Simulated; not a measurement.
## SnH2C (chair-type functionalised monolayer): band edges against the vacuum level

Wanted: ionisation potential and electron affinity of SnH2C (chair-type functionalised monolayer) from density functionals and G0W0.

Method: density functionals and G0W0, plane waves, PAW, Coulomb interaction cut off across the vacuum.

Report form: the programs' logs are mostly left out.

### 1. Set-up

The cell holds 4 atoms: 1 C, 1 Sn and 2 H. Its edges and angles: a = 3.605 Å, b = 3.605 Å, c = 30.200 Å, α = 90.0°, β = 90.0°, γ = 120.0°. Vacuum lies along c.

The structure was relaxed with PBE. The runs that relaxed it are not among those shown. The Coulomb interaction is cut off across the vacuum.

### 2. PBE, 6×6×1 mesh

Levels along a band path, at the cheap level, show where the edges lie and whether the meshes to come will hold them.

This step: DFT, PBE, plane waves, PAW; PAW set soft_1.

The input, input.yaml:

```yaml
crystal:
  lattice:
    - [3.6052135561, 0.0, 0.0]
    - [-1.8026067781, 3.1222065257, 0.0]
    - [0.0, 0.0, 30.2]
  atoms:
    - { symbol: C, position: [0.3333333333, 0.6666666667, 0.5214790811] }
    - { symbol: Sn, position: [0.6666666667, 0.3333333333, 0.4994250545] }
    - { symbol: H, position: [0.3333333333, 0.6666666667, 0.5579564169] }
    - { symbol: H, position: [0.6666666667, 0.3333333333, 0.4420435831] }
  periodic: [true, true, false]
kpoints:
  mp_grid: { grid: [6, 6, 1] }
  band_path:
    path:
      - [0, 0, 0]
      - [0.5, 0, 0]
      - [0.3333333333333, 0.3333333333333, 0]
      - [0, 0, 0]
    npoints: 10
hamiltonian:
  xc: pbe
  pseudopotentials: { kind: paw, paw: { folder: soft_1 } }
scf:
  occupations: { method: fermi_dirac, width: 0.02 }
  n_extra_bands: 5
output:
  eigenvalues: true
  forces: true
  stress: true
  write_density: true
  write_potential: true
  elf: true
  volumetric_format: npy
```

Started as:

```sh
$ dft run input.yaml --threads 4 --pin off --max-ram 17510MiB --backend cpu --events-out ev --progress --plain --runs-dir out
```

Run time: 4.1 s. Hardware: 4 threads of Arm Neoverse V1, shared host; peak memory 0.53 GiB; 15 s of CPU time.

This step gave:

```yaml
filled_bands: 10
gap: 2.159 eV
valence_top_at: Γ
conduction_bottom_at: Γ
least_direct_gap: 2.159 eV
cell_height: 30.20 Å
thickness_between_outer_atoms: 3.501 Å
ionisation_potential_top_face: 4.208 eV
electron_affinity_top_face: 2.050 eV
```

The gap is direct, at Γ.

Table of planar mean of the electrostatic potential energy by height above the sheet's middle:

| height above the sheet's middle (Å) | planar mean of the electrostatic potential energy (eV) |
| --- | --- |
| -8.5 | 0.700 |
| -8.0 | 0.700 |
| -7.5 | 0.700 |
| -7.0 | 0.700 |
| -6.5 | 0.700 |
| -6.0 | 0.700 |
| -5.5 | 0.700 |
| -5.0 | 0.700 |
| -4.5 | 0.700 |
| -4.0 | 0.696 |
| -3.5 | 0.681 |
| -3.0 | 0.614 |
| -2.5 | 0.309 |
| -2.0 | -1.22 |
| -1.5 | -2.07 |
| -1.0 | -4.26 |
| -0.5 | -10.3 |
| 0.0 | -10.9 |
| 0.5 | -15.6 |
| 1.0 | -8.28 |
| 1.5 | -3.04 |
| 2.0 | -2.23 |
| 2.5 | -0.970 |
| 3.0 | -0.757 |
| 3.5 | -0.713 |
| 4.0 | -0.703 |
| 4.5 | -0.701 |
| 5.0 | -0.700 |
| 5.5 | -0.700 |
| 6.0 | -0.700 |
| 6.5 | -0.700 |
| 7.0 | -0.700 |
| 7.5 | -0.700 |
| 8.0 | -0.700 |
| 8.5 | -0.700 |

### 3. r2SCAN, 9×9×1 mesh

r2SCAN sits between gradient functionals and hybrids in what it does to gaps, at little more than semilocal cost.

This step: DFT, r2SCAN, plane waves, PAW; PAW set soft_1.

The input, input.yaml:

```yaml
crystal:
  lattice:
    - [3.6052135561, 0.0, 0.0]
    - [-1.8026067781, 3.1222065257, 0.0]
    - [0.0, 0.0, 30.2]
  atoms:
    - { symbol: C, position: [0.3333333333, 0.6666666667, 0.5214790811] }
    - { symbol: Sn, position: [0.6666666667, 0.3333333333, 0.4994250545] }
    - { symbol: H, position: [0.3333333333, 0.6666666667, 0.5579564169] }
    - { symbol: H, position: [0.6666666667, 0.3333333333, 0.4420435831] }
  periodic: [true, true, false]
kpoints:
  mp_grid: { grid: [9, 9, 1] }
  band_path:
    path: [[0.0, 0.0, 0.0], [0.5, 0.0, 0.0], [0.3333333333, 0.3333333333, 0.0]]
    npoints: 1
hamiltonian:
  xc: r2scan
  pseudopotentials: { kind: paw, paw: { folder: soft_1 } }
scf:
  occupations: { method: fixed }
  n_extra_bands: 5
output:
  eigenvalues: true
  forces: true
  stress: true
```

Wall time 8.9 s (4 threads); peak memory 1.1 GiB; 33 s of CPU time.

Numbers from this step:

| Quantity | Value |
| --- | --- |
| gap | 2.479 eV |
| valence top at | Γ |
| conduction bottom at | Γ |
| least direct gap | 2.479 eV |
| cell height | 30.20 Å |
| thickness between outer atoms | 3.501 Å |
| ionisation potential (top face) | 4.352 eV |
| electron affinity (top face) | 1.873 eV |

The gap stands +0.32 eV against PBE.

### 4. HSE06, 6×6×1 mesh

HSE06 mixes in a quarter of exact exchange at short range. Exchange couples all pairs of k points, which makes a full band path dear, so levels are read on the mesh and at chosen points.

This step: DFT, HSE06, plane waves, PAW; PAW set soft_1.

Edit input.yaml of step 3 so:

```diff
@@ -12,3 +12,3 @@
 kpoints:
-  mp_grid: { grid: [9, 9, 1] }
+  mp_grid: { grid: [6, 6, 1] }
   band_path:
@@ -17,3 +17,3 @@
 hamiltonian:
-  xc: r2scan
+  xc: hse06
   pseudopotentials: { kind: paw, paw: { folder: soft_1 } }
@@ -22,5 +22,8 @@
   n_extra_bands: 5
+  convergence: { dr2_threshold: 1.0e-10 }
 output:
   eigenvalues: true
-  forces: true
-  stress: true
+  write_density: true
+  write_potential: true
+  elf: true
+  volumetric_format: npy
```

Run time: 73 s. Hardware: 4 threads; peak memory 4.2 GiB; 4.6 min of CPU time.

Numbers from this step:

| Property | Result |
| --- | --- |
| gap | 3.044 eV |
| valence top at | Γ |
| conduction bottom at | Γ |
| least direct gap | 3.044 eV |
| ionisation potential (top face) | 4.690 eV |
| electron affinity (top face) | 1.645 eV |

The gap stands +0.89 eV against PBE.

### 5. PBE0, 6×6×1 mesh

PBE0 keeps its quarter of exact exchange at all distances, which suits crystals with ε∞ near 4 best.

This step: DFT, PBE0, plane waves, PAW; PAW set soft_1.

Edit input.yaml of step 4 so:

```diff
@@ -17,3 +17,3 @@
 hamiltonian:
-  xc: hse06
+  xc: pbe0
   pseudopotentials: { kind: paw, paw: { folder: soft_1 } }
@@ -22,8 +22,3 @@
   n_extra_bands: 5
-  convergence: { dr2_threshold: 1.0e-10 }
 output:
   eigenvalues: true
-  write_density: true
-  write_potential: true
-  elf: true
-  volumetric_format: npy
```

Elapsed: 75 s, on 4 threads; peak memory 4.2 GiB.

Numbers from this step:

```yaml
gap: 3.728 eV
valence_top_at: Γ
conduction_bottom_at: Γ
least_direct_gap: 3.728 eV
ionisation_potential_top_face: 5.045 eV
electron_affinity_top_face: 1.317 eV
```

The gap stands +1.57 eV against PBE.

### 6. G0W0@PBE, 118 bands, 6×6×1 mesh

Now the one-shot GW correction: screening in the RPA, then the self-energy of the levels asked for. This step takes PAW set soft_1 files.

This step: G0W0 on PBE, plane waves, PAW; PAW set soft_1.

Edit input.yaml of step 5 so:

```diff
@@ -13,7 +13,4 @@
   mp_grid: { grid: [6, 6, 1] }
-  band_path:
-    path: [[0.0, 0.0, 0.0], [0.5, 0.0, 0.0], [0.3333333333, 0.3333333333, 0.0]]
-    npoints: 1
 hamiltonian:
-  xc: pbe0
+  xc: pbe
   pseudopotentials: { kind: paw, paw: { folder: soft_1 } }
@@ -21,4 +18,7 @@
   occupations: { method: fixed }
-  n_extra_bands: 5
-output:
-  eigenvalues: true
+gw:
+  n_empty_bands: 108
+  ecut_chi: 27.0
+  qp_bands: [v2, c2]
+  qp_kpoints: band_edges
+  screening: { model: contour_deformation }
```

Elapsed: 22 s, on 4 threads; peak memory 1 GiB.

This step gave:

```yaml
bands_summed: 118
plane_waves_in_the_screening_matrix: 127
g0w0_gap_on_the_mesh: 3.313 eV
k_of_the_valence_top: 0, 0, 0
k_of_the_conduction_bottom: 0, 0, 0
starting_gap_on_the_mesh: 2.159 eV
least_direct_g0w0_gap_on_the_computed_points: 3.313 eV
```

The gap on the mesh goes from 2.16 eV to 3.31 eV, a correction of +1.15 eV. Between the two edge states, bare exchange in place of the xc potential would open the gap by 5.90 eV, and correlation takes back 4.74 eV.

### 7. G0W0@PBE, 316 bands, 6×6×1 mesh

Another rung: the empty bands reach about as high as the screening cutoff, so the two stay in balance.

Edit input.yaml of step 6 so:

```diff
@@ -19,4 +19,4 @@
 gw:
-  n_empty_bands: 108
-  ecut_chi: 27.0
+  n_empty_bands: 306
+  ecut_chi: 54.0
   qp_bands: [v2, c2]
```

The job ended after 99 s (4 threads; peak memory 2.7 GiB).

Numbers from this step:

```
bands summed                                 : 316
plane waves in the screening matrix          : 301
G0W0 gap on the mesh                         : 3.520 eV
k of the valence top                         : 0, 0, 0
k of the conduction bottom                   : 0, 0, 0
starting gap on the mesh                     : 2.159 eV
least direct G0W0 gap on the computed points : 3.520 eV
```

Against the run with 6×6×1 mesh, 108 empty bands, screening to 27 eV, PAW set soft_1 files, the gap moves by +0.21 eV.

### 8. G0W0@PBE, 669 bands, 6×6×1 mesh

Edit input.yaml of step 7 so:

```diff
@@ -18,5 +18,6 @@
   occupations: { method: fixed }
+  convergence: { dr2_threshold: 1.0e-10 }
 gw:
-  n_empty_bands: 306
-  ecut_chi: 54.0
+  n_empty_bands: 659
+  ecut_chi: 90.0
   qp_bands: [v2, c2]
```

Wall time 8.1 min (4 threads); peak memory 7.6 GiB.

Numbers from this step:

```
bands summed                                 : 669
plane waves in the screening matrix          : 665
G0W0 gap on the mesh                         : 3.673 eV
k of the valence top                         : 0, 0, 0
k of the conduction bottom                   : 0, 0, 0
starting gap on the mesh                     : 2.159 eV
least direct G0W0 gap on the computed points : 3.673 eV
```

Against the run with 6×6×1 mesh, 306 empty bands, screening to 54 eV, PAW set soft_1 files, the gap moves by +0.15 eV.

### 9. Edges on one scale

Energies in eV below the vacuum level of the top face. Times are wall times on 4 threads of Arm Neoverse V1, shared host, good to a factor of about two.

| level | mesh | ionisation potential | electron affinity | difference | time |
| --- | --- | --- | --- | --- | --- |
| PBE | 6×6×1 | 4.21 | 2.05 | 2.16 | 4.1 s |
| r2SCAN | 9×9×1 | 4.35 | 1.87 | 2.48 | 8.9 s |
| HSE06 | 6×6×1 | 4.69 | 1.65 | 3.04 | 73 s |
| PBE0 | 6×6×1 | 5.04 | 1.32 | 3.73 | 75 s |
| G0W0@PBE, 118 bands | 6×6×1 | 4.23 | 0.92 | 3.31 | 22 s |
| G0W0@PBE, 316 bands | 6×6×1 | 4.61 | 1.10 | 3.52 | 99 s |
| G0W0@PBE, 669 bands | 6×6×1 | 4.93 | 1.26 | 3.67 | 8.1 min |

### 10. What came out

```json
{"PBE": "IP 4.21 eV, EA 2.05 eV", "r2SCAN": "IP 4.35 eV, EA 1.87 eV", "HSE06": "IP 4.69 eV, EA 1.65 eV", "PBE0": "IP 5.04 eV, EA 1.32 eV", "G0W0@PBE, 669 bands (short of the band limit)": "IP 4.93 eV, EA 1.26 eV", "estimated G0W0 limit": "IP 5.22 eV, EA 1.41 eV", "known limits": "not at the basis limit; coarse mesh for a sheet; no spin-orbit coupling"}
```

**Reading.** From 118 to 669 bands the ionisation potential grows by +0.70 eV while the gap changes by +0.36 eV. A line in one over the bands estimates limits of 5.22 eV and 1.41 eV; the pair below gives 4.84 eV for the first, so the estimate is still climbing and is likely low. Against PBE, G0W0 at that limit moves the valence edge by −1.01 eV and the conduction edge by +0.64 eV. The sheet has a dipole: the vacuum levels of its two faces differ (by 1.40 eV in one of the runs), so the bottom face's values shift. Absolute G0W0 levels, the valence edge above all, usually converge more slowly with bands than the gap, and all values hold for this one mesh. The mesh in the plane is coarse for a sheet; gap and any exciton binding can still move on denser ones. The many-body steps are scalar-relativistic: spin-orbit coupling is not in them.

[Paths, hosts, dates, memory and timing lines, banners, echoed tables and standing remarks are left out of the program output.]

[Logs are printed without paths, hosts, clocks, repeated set-up lines and the standing remarks that a program may print on its own settings, such as how far it seeks lower states.]

[Runs of the session that timed out or met a known fault of the program may be left out.]

[Cells called generated may have been cut or substituted from an entry of the Crystallography Open Database or the Materials Project.]

[Hosts, paths, dates, database ids (printed as entryN), source tags and the programs' standing remarks are cut or masked in the printed files.]
